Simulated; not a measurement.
# ZrSe2 monolayer (1T): modes against biaxial strain in the plane of the sheet, part 2 of 2

Wanted: the shifts of the zone-centre modes of ZrSe2 monolayer (1T) with strain.

DFT PBE, scalar-relativistic, plane waves, PAW; PAW set soft_1.

So far. Step 4 (Tight relaxation): The largest force component left is 0.070 meV/Å, within the tolerances set.

## 5. Zone-centre response at rest

Phonons follow from the second derivative of the energy, found here by linear response.

The modes at rest are the reference of the series.

The input, input.yaml:

```yaml
crystal:
  lattice:
    - [3.7988919932, 0.0, 0.0]
    - [-1.8994459966, 3.2899369724, 0.0]
    - [0.0, 0.0, 29.9272]
  atoms:
    - { symbol: Zr, position: [0.0, 0.0, 0.3341441899] }
    - { symbol: Se, position: [0.3333333333, 0.6666666667, 0.3870153633] }
    - { symbol: Se, position: [0.6666666667, 0.3333333333, 0.2812730165] }
  periodic: [true, true, false]
kpoints:
  mp_grid: { grid: [12, 12, 1] }
hamiltonian:
  xc: pbe
  pseudopotentials: { kind: paw, paw: { folder: soft_1 } }
scf:
  occupations: { method: fixed }
output:
  eigenvalues: true
phonons:
  method: dfpt
```

Run with:

```sh
dft run input.yaml --threads 4 --pin off --max-ram 16384MiB --backend cpu --events-out ev --progress --plain --runs-dir out
```

Numbers of over 12 decimals in the logs are rounded to 6 here.

Output:

```text
Warning: crystal.symmetry: narrowed to the stabiliser of the run's FFT grids — unitary ops 12 → 6. A phonons.method: dfpt run fills in the rows of the dynamical matrix that it does not solve by its symmetry operations, which is exact only for operations that map its FFT grids onto themselves: filled in by any other, the frequencies could depend on the order in which like atoms are typed, or, by more than the grids' own error, on where the crystal sits among the grids' points. Excluded: 6 operations. The run can therefore solve more perturbations, solve them on more k-points, or both, and cost more. [rest of the remark cut]
[...]
Crystal: 3 atoms, lattice volume = 374.034 Å³
Basis set: ecut = 420 eV, 7301 PW (Γ), exchange–correlation on 54×54×432 points (8 copies of the dense FFT grid, shifted against one another)
Bands: 27, of which v1, the nominal top of the filled ones, is band 22 counted from 1 (21 counted from 0)
Symmetry: 12 space group operations
k-points: 43 of 144 (irreducible under 2 space group operations, time reversal used)
[...]
SCF iter   1: F=—  HF=-15126.603773 eV  |F-HF|=—  |Δ(HF+E_count)|=         —  Δρ=1.75e-2  dr2=1.80e0  ethr=3.10e-3  ⟨swp⟩=6.9  Hψ=5089  notcnv=0  defer=122
[...]
SCF iter  10: F=-15126.106842 eV  HF=-15126.106842 eV  |F-HF|=8.73e-11  |Δ(HF+E_count)|=  3.24e-10  Δρ=4.88e-8  dr2=9.30e-12  ethr=1.00e-12  ⟨swp⟩=24.1  Hψ=10551  notcnv=0
SCF 1 converged in 10 iterations: F = -15126.106842 eV  dr2 = 9.30e-12
[...]
DFPT response loops at Γ: preconditioner auto → none (the input reference at scf.mixing.eps_inf says where Resta's filter doesn't serve); β = 0.50; Broyden in place of MSR1
SCF converged after 10 iterations
Free energy (F): -15126.106842 eV
[...]
Internal energy: -15126.106842 eV  (E = F + TS)
E sigma→0 (E₀):  -15126.106842 eV
Fermi energy:    -5.623202 eV
[...]
--- Band table (eV; the first three rows and the last of 43) ---
  k-point 0: bands = [... 18 lower, -8.1031, -6.7320, -5.6232, -5.6232, -4.4946, -4.4946, -3.9084, -1.1383, ... 1 higher]
  k-point 1: bands = [... 18 lower, -8.0695, -6.5474, -6.1955, -5.8740, -4.4215, -4.2203, -3.7489, -1.5822, ... 1 higher]
  k-point 2: bands = [... 18 lower, -7.9910, -7.1983, -6.3199, -6.2763, -4.5329, -3.7644, -3.4319, -2.0227, ... 1 higher]
  k-point 42: bands = [... 18 lower, -8.2130, -7.9049, -7.8968, -7.0567, -3.9471, -3.5196, -2.8687, -1.7804, ... 1 higher]
--- Phonons (Γ-DFPT): 6 representative perturbations + reference, on 43 of 144 k-points (Σ response iterations 30) ---
  ASR residual: 1.173e-4 → 0.000e0 eV/Å²; symmetrization residual: 2.932e-5 eV/Å²
  The last average, over the group as it would stand without the narrowing to the FFT grids, took up to 2.279e-6 eV/Å² of the zone centre's force constants
  ASR residual per site (eV/Å²): 1.17e-4 2.26e-5 2.82e-5
  Γ frequencies (cm⁻¹): 0.00 0.00 0.00 97.19 97.19 139.42 139.42 183.27 249.03
  non-analytic LO–TO correction: not included (Born effective charges unavailable; polar crystals: no LO–TO splitting at Γ)
```

Elapsed: 36 s, on 4 threads of AMD EPYC 9R45, shared host; peak memory 1.9 GiB.

In the SCF lines HF is the Harris–Foulkes energy and dr2 the Hartree energy of the density residual, in eV; the loop may stop once dr2 is under the threshold and the program's other checks hold. Hψ counts applications of the Hamiltonian.

Numbers from this step:

* sum-rule residual before enforcement: 1.17e-4 eV/Å²
* point group: -3m
* highest optical mode at the zone centre (no LO-TO term): 249.0 cm⁻¹
* lowest optical zone-centre mode: 97.19 cm⁻¹

Without the LO-TO term. Patterns of degenerate modes are one choice out of their space. Modes at Γ, with each element's share of the kinetic energy:

```
mode  frequency (cm⁻¹)  symmetry  Zr %  Se %
   1               0.0  acoustic    37    63
   2               0.0  acoustic    37    63
   3               0.0  acoustic    37    63
   4              97.2        Eu    63    37
   5              97.2        Eu    63    37
   6             139.4        Eg     0   100
   7             139.4        Eg     0   100
   8             183.3       A1g     0   100
   9             249.0       A2u    63    37
```

Displacements in mode 5 (97.2 cm⁻¹), the largest set to 1:
```
Zr1  0.18  1.00  0.00
Se2 -0.10 -0.58  0.00
Se3 -0.10 -0.58  0.00
```

Displacements in mode 9 (249.0 cm⁻¹), the largest set to 1:
```
Zr1  0.00  0.00  1.00
Se2  0.00  0.00 -0.58
Se3  0.00  0.00 -0.58
```

Before it was imposed, the acoustic sum rule was missed by 1.2e-4 eV/Å². Small misses are needed for a sound result but don't prove that mesh and cutoff are converged. The lowest optical mode is real, 97.2 cm⁻¹.

## 6. A member of the series: biaxial strain of +5 % in the plane of the sheet

The cell takes a biaxial strain of +5 % in the plane of the sheet. The cell is held, and the atoms relax in it.

The input, input.yaml:

```yaml
crystal:
  lattice:
    - [3.9888365928, 0.0, 0.0]
    - [-1.9944182964, 3.4544338209, 0.0]
    - [0.0, 0.0, 29.9272]
  atoms:
    - { symbol: Zr, position: [0.0, 0.0, 0.3341441899] }
    - { symbol: Se, position: [0.3333333333, 0.6666666667, 0.3846444105] }
    - { symbol: Se, position: [0.6666666667, 0.3333333333, 0.2836439693] }
  periodic: [true, true, false]
kpoints:
  mp_grid: { grid: [12, 12, 1] }
hamiltonian:
  xc: pbe
  pseudopotentials: { kind: paw, paw: { folder: soft_1 } }
scf:
  occupations: { method: gaussian, width: 0.02 }
output:
  forces: true
  stress: true
  eigenvalues: true
relax:
  adjacent_minimum: "off"
  f_tol: 0.001
  max_steps: 60
```

Output:

```text
[...]
--- Relaxed structure (4 steps of the walk, 3 accepted, 0 SCFs on fresh bases) ---
  F+E_penalty+E_count = -15125.97220322 eV   max|allowed force component| = 3.704e-5 eV/Å
  cell:  # Å, volume = 412.3720 Å³
    - [3.988837, 0.0, 0.0]
    - [-1.994418, 3.454434, 0.0]
    - [0.0, 0.0, 29.9272]
  atoms:
    - { symbol: Zr, position: [0, 0, 0.334144] }
    - { symbol: Se, position: [0.333333, 0.666667, 0.384022] }
    - { symbol: Se, position: [0.666667, 0.333333, 0.284266] }
[key lines of the parts left out:]
SCF converged after 5 iterations
Free energy (F): -15125.972203 eV
Fermi energy:    -5.492650 eV
P = ½ c Tr σ = -3.1057 N/m
```

It took 4.8 s on 4 threads; peak memory 0.87 GiB; 18 s of CPU time.

Relaxation path:

```
step  energy less that of the first step (eV)  largest force component (eV/Å)
   1                                   0.0000                          0.1507
   2                                   0.0075                          0.2927
   3                                  -0.0028                          0.0048
   4                                  -0.0028                          0.0000
```

Relaxation step 2 was tried and not accepted.

The run keeps the 12 symmetry operations that it works with, so distortions that break them were not tested.

The atoms that moved most (Å):

```
atom     dx     dy      dz  length
 Se2  0.000  0.000  -0.019   0.019
 Se3  0.000  0.000   0.019   0.019
```

Final coordinates:

```xyz
3
Lattice="3.9888 0.0000 0.0000 -1.9944 3.4544 0.0000 0.0000 0.0000 29.9272" Properties=species:S:1:pos:R:3
Zr    0.0000    0.0000   10.0000
Se    0.0000    2.3030   11.4927
Se    1.9944    1.1515    8.5073
```

This step gave:

* gap on the k-mesh: 1.013 eV
* area per atom: 4.593 Å²

The largest force component left is 0.037 meV/Å.

## 7. Modes of this member: biaxial strain of +5 % in the plane of the sheet

The zone-centre modes follow for biaxial strain of +5 % in the plane of the sheet.

input.yaml, the sections that differ from step 6:

```yaml
crystal:
  lattice:
    - [3.9888365928, 0.0, 0.0]
    - [-1.9944182964, 3.4544338209, 0.0]
    - [0.0, 0.0, 29.9272]
  atoms:
    - { symbol: Zr, position: [0.0, 0.0, 0.3341441899] }
    - { symbol: Se, position: [0.3333333333, 0.6666666667, 0.3840224789] }
    - { symbol: Se, position: [0.6666666667, 0.3333333333, 0.2842659009] }
  periodic: [true, true, false]
scf:
  occupations: { method: fixed }
output:
  eigenvalues: true
phonons:
  method: dfpt
# kpoints, hamiltonian: as in step 6
# relax: removed
```

Output:

```text
[...]
Crystal: 3 atoms, lattice volume = 412.372 Å³
Basis set: ecut = 420 eV, 8129 PW (Γ), exchange–correlation on 54×54×432 points (8 copies of the dense FFT grid, shifted against one another)
Bands: 27, of which v1, the nominal top of the filled ones, is band 22 counted from 1 (21 counted from 0)
Symmetry: 12 space group operations
k-points: 43 of 144 (irreducible under 2 space group operations, time reversal used)
[...]
SCF iter   1: F=—  HF=-15126.591647 eV  |F-HF|=—  |Δ(HF+E_count)|=         —  Δρ=1.82e-2  dr2=2.39e0  ethr=3.10e-3  ⟨swp⟩=6.1  Hψ=4775  notcnv=0  defer=115
[...]
SCF iter  11: F=-15125.972203 eV  HF=-15125.972203 eV  |F-HF|=1.11e-10  |Δ(HF+E_count)|=  1.13e-10  Δρ=5.93e-8  dr2=2.56e-11  ethr=1.00e-12  ⟨swp⟩=23.3  Hψ=10030  notcnv=0
SCF 1 converged in 11 iterations: F = -15125.972203 eV  dr2 = 2.56e-11
[...]
SCF converged after 11 iterations
Free energy (F): -15125.972203 eV
[...]
Internal energy: -15125.972203 eV  (E = F + TS)
E sigma→0 (E₀):  -15125.972203 eV
Fermi energy:    -5.999314 eV
[...]
--- Band table (eV; the first three rows and the last of 43) ---
  k-point 0: bands = [... 18 lower, -8.4812, -6.5496, -5.9993, -5.9993, -4.7743, -4.7743, -3.9290, -1.3506, ... 1 higher]
  k-point 1: bands = [... 18 lower, -8.4459, -6.4869, -6.4053, -6.2063, -4.6827, -4.5443, -3.7927, -1.8024, ... 1 higher]
  k-point 2: bands = [... 18 lower, -8.3544, -7.3176, -6.5682, -6.2229, -4.6945, -4.1361, -3.5444, -2.2786, ... 1 higher]
  k-point 42: bands = [... 18 lower, -8.3472, -7.8197, -7.8114, -6.9524, -4.2549, -3.6613, -3.5755, -2.0727, ... 1 higher]
[...]
ASR residual: 1.645e-4 → 0.000e0 eV/Å²; symmetrization residual: 5.486e-5 eV/Å²
[...]
ASR residual per site (eV/Å²): 1.65e-4 1.04e-4 1.04e-4
  Γ frequencies (cm⁻¹): 0.00 0.00 0.00 84.89 84.89 137.62 137.62 167.52 220.11
[...]
```

Elapsed: 36 s, on 4 threads; peak memory 2 GiB.

Numbers from this step:

| Property | Result |
| --- | --- |
| sum-rule residual before enforcement | 1.65e-4 eV/Å² |
| highest optical mode at the zone centre (no LO-TO term) | 220.1 cm⁻¹ |
| lowest optical zone-centre mode | 84.89 cm⁻¹ |

Without the LO-TO term. Patterns of degenerate modes are one choice out of their space. The modes at Γ (shares of kinetic energy by element, %):

```
mode  frequency (cm⁻¹)  symmetry  Zr %  Se %
   1               0.0  acoustic    37    63
   2               0.0  acoustic    37    63
   3               0.0  acoustic    37    63
   4              84.9        Eu    63    37
   5              84.9        Eu    63    37
   6             137.6        Eg     0   100
   7             137.6        Eg     0   100
   8             167.5       A1g     0   100
   9             220.1       A2u    63    37
```

The lowest optical mode is real, 84.9 cm⁻¹, and the highest lies at 220.1 cm⁻¹.

For the highest optical mode at the zone centre (no LO-TO term), step 5 gave 249 cm⁻¹; this run, with strain 5 %, gives 220 cm⁻¹ (-12 %).

## 8. Relaxation of a member: biaxial strain of -3 % in the plane of the sheet

The cell takes a biaxial strain of -3 % in the plane of the sheet. The cell is held, and the atoms relax in it.

The input, input.yaml:

```yaml
crystal:
  lattice:
    - [3.6849252334, 0.0, 0.0]
    - [-1.8424626167, 3.1912388632, 0.0]
    - [0.0, 0.0, 29.9272]
  atoms:
    - { symbol: Zr, position: [0.0, 0.0, 0.3341441899] }
    - { symbol: Se, position: [0.3333333333, 0.6666666667, 0.3881462416] }
    - { symbol: Se, position: [0.6666666667, 0.3333333333, 0.2801421382] }
  periodic: [true, true, false]
kpoints:
  mp_grid: { grid: [12, 12, 1] }
hamiltonian:
  xc: pbe
  pseudopotentials: { kind: paw, paw: { folder: soft_1 } }
scf:
  occupations: { method: gaussian, width: 0.02 }
output:
  forces: true
  stress: true
  eigenvalues: true
relax:
  adjacent_minimum: "off"
  f_tol: 0.001
  max_steps: 60
```

Output:

```text
[...]
Crystal: 3 atoms, lattice volume = 351.928 Å³
Basis set: ecut = 420 eV, 6905 PW (Γ), exchange–correlation on 50×50×432 points (8 copies of the dense FFT grid, shifted against one another)
Bands: 27, of which v1, the nominal top of the filled ones, is band 22 counted from 1 (21 counted from 0)
Symmetry: 12 space group operations
[...]
--- Relaxed structure (5 steps of the walk, 4 accepted, 0 SCFs on fresh bases) ---
  F+E_penalty+E_count = -15126.04873136 eV   max|allowed force component| = 7.562e-5 eV/Å
  cell:  # Å, volume = 351.9282 Å³
    - [3.684925, 0.0, 0.0]
    - [-1.842463, 3.191239, 0.0]
    - [0.0, 0.0, 29.9272]
  atoms:
    - { symbol: Zr, position: [0, 0, 0.334144] }
    - { symbol: Se, position: [0.333333, 0.666667, 0.388702] }
    - { symbol: Se, position: [0.666667, 0.333333, 0.279586] }
[key lines of the parts left out:]
SCF converged after 2 iterations
Free energy (F): -15126.048731 eV
Fermi energy:    -5.262632 eV
P = ½ c Tr σ = 2.6453 N/m
```

It took 5.4 s on 4 threads; peak memory 0.81 GiB; 20 s of CPU time.

The steps of the relaxation:

```
step  energy less that of the first step (eV)  largest force component (eV/Å)
   1                                   0.0000                          0.1797
   2                                   0.0111                          0.3719
   3                                  -0.0030                          0.0073
   4                                  -0.0030                          0.0001
   5                                  -0.0030                          0.0001
```

Relaxation step 2 was tried and not accepted.

The run keeps the 12 symmetry operations that it works with, so distortions that break them were not tested.

The atoms that moved most (Å):

```
atom     dx     dy      dz  length
 Se2  0.000  0.000   0.017   0.017
 Se3  0.000  0.000  -0.017   0.017
```

The relaxed structure:

```
Zr Se
1.0
     3.68493    0.00000    0.00000
    -1.84246    3.19124    0.00000
     0.00000    0.00000   29.92720
Zr Se
1 2
Direct
  0.00000 0.00000 0.33414
  0.33333 0.66667 0.38870
  0.66667 0.33333 0.27959
```

This step gave:

```
gap on the k-mesh : 0.1068 eV
area per atom     : 3.92 Å²
```

The largest force component left is 0.076 meV/Å.

## 9. Zone-centre modes of the member: biaxial strain of -3 % in the plane of the sheet

The zone-centre modes follow for biaxial strain of -3 % in the plane of the sheet.

input.yaml, the sections that differ from step 8:

```yaml
crystal:
  lattice:
    - [3.6849252334, 0.0, 0.0]
    - [-1.8424626167, 3.1912388632, 0.0]
    - [0.0, 0.0, 29.9272]
  atoms:
    - { symbol: Zr, position: [0.0, 0.0, 0.3341441899] }
    - { symbol: Se, position: [0.3333333333, 0.6666666667, 0.3887018968] }
    - { symbol: Se, position: [0.6666666667, 0.3333333333, 0.279586483] }
  periodic: [true, true, false]
output:
  eigenvalues: true
phonons:
  method: dfpt
# kpoints, hamiltonian, scf: as in step 8
# relax: removed
```

Output:

```text
[...]
Crystal: 3 atoms, lattice volume = 351.928 Å³
Basis set: ecut = 420 eV, 6905 PW (Γ), exchange–correlation on 50×50×432 points (8 copies of the dense FFT grid, shifted against one another)
Bands: 27, of which v1, the nominal top of the filled ones, is band 22 counted from 1 (21 counted from 0)
Symmetry: 12 space group operations
[...]
k-point 2: bands = [... 18 lower, -7.6985, -7.0730, -6.3559, -6.0325, -4.4266, -3.4901, -3.3895, -1.8346, ... 1 higher]
  k-point 42: bands = [... 18 lower, -8.1224, -7.9431, -7.8931, -7.0721, -3.7352, -3.4598, -2.3441, -1.5920, ... 1 higher]
[...]
ASR residual: 8.805e-5 → 0.000e0 eV/Å²; symmetrization residual: 2.481e-5 eV/Å²
[...]
ASR residual per site (eV/Å²): 8.80e-5 1.03e-5 6.93e-6
  Γ frequencies (cm⁻¹): 0.00 0.00 0.00 90.12 90.12 139.39 139.39 191.87 265.38
[...]
[key lines of the parts left out:]
SCF converged after 11 iterations
Free energy (F): -15126.048731 eV
Fermi energy:    -5.262657 eV
```

The job ended after 36 s (4 threads; peak memory 1.7 GiB).

This step gave:

- sum-rule residual before enforcement: 8.80e-5 eV/Å²
- highest optical mode at the zone centre (no LO-TO term): 265.4 cm⁻¹
- lowest optical zone-centre mode: 90.12 cm⁻¹

Without the LO-TO term. Patterns of degenerate modes are one choice out of their space. The modes at Γ (shares of kinetic energy by element, %):

```
mode  frequency (cm⁻¹)  symmetry  Zr %  Se %
   1               0.0  acoustic    37    63
   2               0.0  acoustic    37    63
   3               0.0  acoustic    37    63
   4              90.1        Eu    63    37
   5              90.1        Eu    63    37
   6             139.4        Eg     0   100
   7             139.4        Eg     0   100
   8             191.9       A1g     0   100
   9             265.4       A2u    63    37
```

Displacements in mode 4 (90.1 cm⁻¹), the largest set to 1:
```
Zr1  0.04  1.00  0.00
Se2 -0.02 -0.58  0.00
Se3 -0.02 -0.58  0.00
```

Displacements in mode 9 (265.4 cm⁻¹), the largest set to 1:
```
Zr1  0.00  0.00  1.00
Se2  0.00  0.00 -0.58
Se3  0.00  0.00 -0.58
```

The lowest optical mode is real, 90.1 cm⁻¹, and the highest lies at 265.4 cm⁻¹.

## 10. All members side by side

The members are set side by side, also those not shown above.

Energies are extrapolated to zero smearing, and E0 is that at rest; the cell is clamped and the atoms are relaxed. State of the crystal along the series:

```
strain (%)  E - E0 (meV/atom)  gap on mesh (eV)
        -3              19.37            0.1068
        -2              8.421             0.247
        -1              2.062            0.3788
         0                  0            0.5026
         1              1.957            0.6187
         2              7.669            0.7276
         3              16.89            0.8294
         4              29.36            0.9246
         5              44.88             1.013
```

Optical modes are counted from below at rest and tracked from member to member by their patterns, and modes that stay within 0.3 cm⁻¹ of each other stand once; labels, where given, are those at rest; the cell is clamped and the atoms are relaxed. Optical modes along the series:

```
strain (%)  optical mode 1 Eu (cm⁻¹)  optical mode 2 Eg (cm⁻¹)  optical mode 3 A1g (cm⁻¹)  optical mode 4 A2u (cm⁻¹)
        -3                     90.12                     139.4                      191.9                      265.4
        -2                     94.31                     139.5                      189.1                      260.1
        -1                     96.51                     139.5                      186.2                      254.6
         0                     97.19                     139.4                      183.3                        249
         1                     96.65                     139.2                      180.3                      243.3
         2                     95.06                     138.9                      177.2                      237.6
         3                     92.54                     138.5                        174                      231.7
         4                     89.14                     138.1                      170.8                      225.9
         5                     84.89                     137.6                      167.5                      220.1
```

Value and slope at zero strain of a cubic (a lower polynomial where under five rows exist) through the rows within 2 % of rest. Slopes at rest:

```
              mode  frequency (cm⁻¹)  shift per percent of strain (cm⁻¹)
 optical mode 1 Eu              97.2                                0.03
 optical mode 2 Eg             139.4                               -0.17
optical mode 3 A1g             183.3                               -2.97
optical mode 4 A2u               249                               -5.66
```

## 11. What came out

```json
{
  "members": "9",
  "highest optical mode at the zone centre (no LO-TO term), at rest": "249.0 cm⁻¹",
  "optical mode 1 Eu, shift per percent": "0.03 cm⁻¹",
  "optical mode 2 Eg, shift per percent": "-0.17 cm⁻¹",
  "optical mode 3 A1g, shift per percent": "-2.97 cm⁻¹",
  "optical mode 4 A2u, shift per percent": "-5.66 cm⁻¹"
}
```

**Reading.** Within 2 % of rest optical mode 1 Eu and optical mode 2 Eg bend away from a straight line, so a single slope holds only near rest. The fastest shift in the table of slopes is -5.7 cm⁻¹ for each percent (optical mode 4 A2u). The gap on the mesh falls to 0.11 eV within the series. These are harmonic frequencies at zero temperature: anharmonic shifts, linewidths and thermal expansion are left out. The starting cell was built on a prototype and not taken from a measurement. Only the zone centre was solved, so an instability at another wavevector cannot show here. In a sheet the LO-TO splitting vanishes at the zone centre, so no such term is missing here.

[Logs are printed without paths, hosts, clocks, repeated set-up lines and the standing remarks that a program may print on its own settings, such as how far it seeks lower states.]

[Hosts, paths, dates, database ids (printed as entryN), source tags and the programs' standing remarks are cut or masked in the printed files.]
